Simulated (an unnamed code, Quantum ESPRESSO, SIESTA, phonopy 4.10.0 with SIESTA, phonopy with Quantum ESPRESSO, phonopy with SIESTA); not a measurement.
# Li3SF (Pm-3m): converging finite-displacement phonons, part 3 of 3

Aim: how the phonons of Li3SF (Pm-3m) from displaced cells move with one setting.

Quantum ESPRESSO 7.5; DFT LDA, scalar-relativistic, plane waves, JTH PAW pseudopotentials (first level; the others are named where they enter).

So far, highest optical zone-centre mode (no LO-TO term) (cm⁻¹): step 5 (force constants by phonopy, Quantum ESPRESSO LDA (own cell)) 680; step 7 (from forces to phonons, cutoff 600 Ry) 689; step 10 (from forces to phonons, cutoff 80 Ry) 689; step 13 (from forces to phonons, cutoff 150 Ry) 686; step 16 (from forces to phonons, cutoff 250 Ry) 691.

The structure was built from a prototype and need not be the compound's stable phase.

### 18. Displaced cells, cutoff 400 Ry

Level of this step: DFT LDA, numerical atomic orbitals (TZP), PseudoDojo norm-conserving pseudopotentials converted to PSML (SIESTA).

The input, forces.py:

```python
import os
import numpy as np
from ase.io import read, write
from ase.units import Rydberg
from ase.calculators.siesta import Siesta
from ase.calculators.siesta.parameters import Species
from glob import glob

def calculator(label):
    return Siesta(label='siesta', directory=label, command='mpirun -n 2 siesta < PREFIX.fdf > PREFIX.out', xc='PW92', basis_set='TZP',
                  energy_shift=0.02 * Rydberg, mesh_cutoff=400 * Rydberg, spin='non-polarized', pseudo_path=os.path.abspath('pseudo'), symlink_pseudos=True,
                  species=[Species(symbol=e, basis_set='TZP', pseudopotential=e + '.psml') for e in ['F', 'S', 'Li']],
                  fdf_arguments={'kgrid.MonkhorstPack': ['4 0 0 0.0', '0 4 0 0.0', '0 0 4 0.0'], 'SCF.DM.Tolerance': 1e-6, 'MaxSCFIterations': 200, 'SCF.MustConverge': True,
                                 'ElectronicTemperature': '0.01 eV', 'SCF.Mixer.Weight': 0.2, 'SCF.Mixer.History': 8, 'Diag.ParallelOverK': True, 'PAO.Polarization.NonPerturbative': True})

forces = []
for name in sorted(glob('POSCAR-*')):
    atoms = read(name, format='vasp')
    atoms.calc = calculator(name.replace('POSCAR', 'disp'))
    forces.append(atoms.get_forces())
    print(name, 'energy', round(atoms.get_potential_energy(), 6), 'eV  largest force', round(float(abs(forces[-1]).max()), 5), 'eV/A', flush=True)
np.save('forces.npy', np.array(forces))
```

The input, POSCAR:

```
F  S  Li
 1.0000000000000000
     4.3944886999999984    0.0000000000000000    0.0000000000000000
     0.0000000000000000    4.3944886999999984    0.0000000000000000
     0.0000000000000000    0.0000000000000000    4.3944886999999984
 F   S   Li 
   1   1   3
Direct
  0.0000000000000000  0.0000000000000000  0.0000000000000000
  0.5000000000000000  0.5000000000000000  0.5000000000000000
  0.5000000000000000  0.5000000000000000  0.0000000000000000
  0.5000000000000000  0.0000000000000000  0.5000000000000000
  0.0000000000000000  0.5000000000000000  0.5000000000000000
```

The input, displace.py:

```python
import phonopy
from phonopy.interface.calculator import read_crystal_structure, write_supercells_with_displacements

cell, info = read_crystal_structure('POSCAR', interface_mode='vasp')
ph = phonopy.Phonopy(cell, supercell_matrix=[1, 1, 1], primitive_matrix='P')
ph.generate_displacements(distance=0.02)
write_supercells_with_displacements('vasp', ph.supercell, ph.supercells_with_displacements)
ph.save('phonopy_disp.yaml')
print(len(ph.supercells_with_displacements), 'displaced supercells of', len(ph.supercell), 'atoms')
```

The run is started by

```
$ python displace.py
$ python forces.py
```

Output:

```text
POSCAR-001 energy -1552.749265 eV  largest force 0.02628 eV/A
POSCAR-002 energy -1552.747063 eV  largest force 0.19713 eV/A
POSCAR-003 energy -1552.74822 eV  largest force 0.14489 eV/A
```

The largest force components lie between 0.026 and 0.20 eV/Å.

### 19. From forces to phonons, cutoff 400 Ry

The input, phonons.py:

```python
import numpy as np
import phonopy

ph = phonopy.load('phonopy_disp.yaml', produce_fc=False, is_nac=False)
f = np.load('forces.npy')
ph.forces = f - f.mean(axis=1, keepdims=True)
ph.produce_force_constants()
ph.symmetrize_force_constants()
ph.run_qpoints([[0, 0, 0]])
print('THz', np.round(ph.qpoints.frequencies[0], 3))
ph.set_irreps([0, 0, 0], degeneracy_tolerance=0.05)
ph.show_irreps()
```

The run is started by

```
$ python phonons.py
```

Output:

```text
THz [-11.207 -11.207 -11.207  -8.073  -8.073  -8.073   0.      0.      0.
   5.336   5.336   5.336  20.633  20.633  20.633]

-------------------------------
  Irreducible representations
-------------------------------
q-point: [0. 0. 0.]
Point group: m-3m
Point group at q-point: m-3m

Original rotation matrices:

     1         2         3         4         5         6
 --------  --------  --------  --------  --------  --------
  1  0  0  -1  0  0   0 -1  0   0  1  0  -1  0  0   1  0  0
  0  1  0   0 -1  0   1  0  0  -1  0  0   0 -1  0   0  1  0
  0  0  1   0  0 -1   0  0  1   0  0 -1   0  0  1   0  0 -1

     7         8         9        10        11        12
 --------  --------  --------  --------  --------  --------
[...]
13        14        15        16        17        18
 --------  --------  --------  --------  --------  --------
[...]
37        38        39        40        41        42
[...]
43        44        45        46        47        48
[...]
Transformation matrix:

 1.000  0.000  0.000
[...]
C2        sgd       C3        S6        C4        S4
[...]
C3        S6        C2        sgd       C3        S6
[...]
C4        S4        C3        S6        C4        S4
[...]
C3        S6        C2        sgd       C3        S6
 --------  --------  --------  --------  --------  --------
[...]
C2        sgd       C3        S6        C4        S4
 --------  --------  --------  --------  --------  --------
[...]
0  0 -1   0  0  1   0  0 -1   0  0  1   0  0 -1   0  0  1
  0 -1  0   0  1  0  -1  0  0   1  0  0   0  1  0   0 -1  0

Character table:

  1 ( -11.207): T2u
    ( 3,   0.0) ( 3, 180.0) ( 1, 180.0) ( 1,   0.0) ( 1, 180.0) ( 1,   0.0)
    ( 1, 180.0) ( 1,   0.0) ( 1, 180.0) ( 1,   0.0) ( 1,   0.0) ( 1, 180.0)
    ( 1, 180.0) ( 1,   0.0) ( 1,   0.0) ( 1, 180.0) ( 0,   0.0) ( 0,   0.0)
[...]
4 (  -8.073): T1u
[...]
7 (  -0.000): T1u
[...]
10 (   5.336): T1u
[...]
13 (  20.633): T1u
[...]
( 0,   0.0) ( 0,   0.0) ( 1, 180.0) ( 1,   0.0) ( 0,   0.0) ( 0,   0.0)
    ( 1, 180.0) ( 1,   0.0) ( 0,   0.0) ( 0,   0.0) ( 1,   0.0) ( 1, 180.0)
```

The highest optical mode goes from 680 cm⁻¹ in the first run to 688 cm⁻¹ in the same cell.

### 20. Side by side: Quantum ESPRESSO LDA JTH PAW 50 (own cell) and SIESTA LDA TZP, grid 400 Ry

Numbers from this step:

```
root-mean-square difference : 97.45 cm⁻¹
largest difference          : 189.1 cm⁻¹
```

Optical modes, paired by symmetry label. Frequencies side by side, by row:

```tsv
q (reciprocal lattice)	mode	Quantum ESPRESSO LDA JTH PAW 50 (own cell) (cm⁻¹)	SIESTA LDA TZP, grid 400 Ry (cm⁻¹)
0 0 0	1	-222.6	-269.3
0 0 0	2	-222.6	-269.3
0 0 0	3	-222.6	-269.3
0 0 0	4	-184.8	-373.8
0 0 0	5	-184.8	-373.8
0 0 0	6	-184.8	-373.8
0 0 0	10	176.4	178
0 0 0	11	176.4	178
0 0 0	12	176.4	178
0 0 0	13	680.2	688.2
0 0 0	14	680.2	688.2
0 0 0	15	680.2	688.2
```

The largest difference on the solved modes is 189.1 cm⁻¹, 28 % of the first level's highest frequency, on a mode that goes from 185i to 374i cm⁻¹.

### 21. The ladder

Results are set side by side.

Optical modes at the zone centre, no LO-TO term. Levels:

```tsv
level	volume (Å³/atom)	highest (cm⁻¹)	median (cm⁻¹)	lowest optical (cm⁻¹)	imaginary modes
Quantum ESPRESSO LDA JTH PAW 50 (own cell)	16.97	680.2	-4.2	-222.6	6
SIESTA LDA TZP, grid 600 Ry	16.97	688.8	-46.8	-378.7	6
SIESTA LDA TZP, grid 80 Ry	16.97	688.6	21	-357.8	6
SIESTA LDA TZP, grid 150 Ry	16.97	685.5	-47	-368	6
SIESTA LDA TZP, grid 250 Ry	16.97	691	-45.4	-376.2	6
SIESTA LDA TZP, grid 400 Ry	16.97	688.2	-45.6	-373.8	6
```

The highest mode spans 680.2 to 691.0 cm⁻¹ over the rows.

### 22. Results

* space group after relaxation: Pm-3m
* highest and lowest optical mode, Quantum ESPRESSO LDA JTH PAW 50 (own cell): 680 and -223 cm⁻¹
* highest and lowest optical mode, SIESTA LDA TZP, grid 600 Ry: 689 and -379 cm⁻¹
* highest and lowest optical mode, SIESTA LDA TZP, grid 80 Ry: 689 and -358 cm⁻¹
* highest and lowest optical mode, SIESTA LDA TZP, grid 150 Ry: 686 and -368 cm⁻¹
* highest and lowest optical mode, SIESTA LDA TZP, grid 250 Ry: 691 and -376 cm⁻¹
* highest and lowest optical mode, SIESTA LDA TZP, grid 400 Ry: 688 and -374 cm⁻¹
* highest optical zone-centre mode (no LO-TO term) (first level): 680.2 cm⁻¹

Beside grid 600 Ry, grid 250 Ry and grid 400 Ry hold all modes within the tolerance of 7 cm⁻¹, while grid 80 Ry moves one by 94.9 cm⁻¹. Against the plane-wave reference grid 600 Ry misses by 15 % of its highest frequency (root mean square), an offset that the series doesn't resolve (program, basis, potentials). With Quantum ESPRESSO LDA the optical modes of Li3SF at the zone centre run from 223i to 680 cm⁻¹, so the structure is a saddle point at this level. Without the LO-TO term the highest polar mode is the transverse one. Every level has imaginary modes at the zone centre, so this structure is a saddle point. All members share one cell. These are harmonic frequencies at zero temperature: anharmonic shifts and linewidths and thermal expansion are left out. The unnamed code's run uses PAW files made for PBE under another functional. The structure is a hypothetical one, built on a prototype.

[Host names and launcher messages were left out of these logs when they were recorded.]

[Logs are printed without paths, hosts, clocks, repeated set-up lines and the standing remarks that a program may print on its own settings, such as how far it seeks lower states.]

[Hosts, paths, dates, database ids (printed as entryN), source tags and the programs' standing remarks are cut or masked in the printed files.]
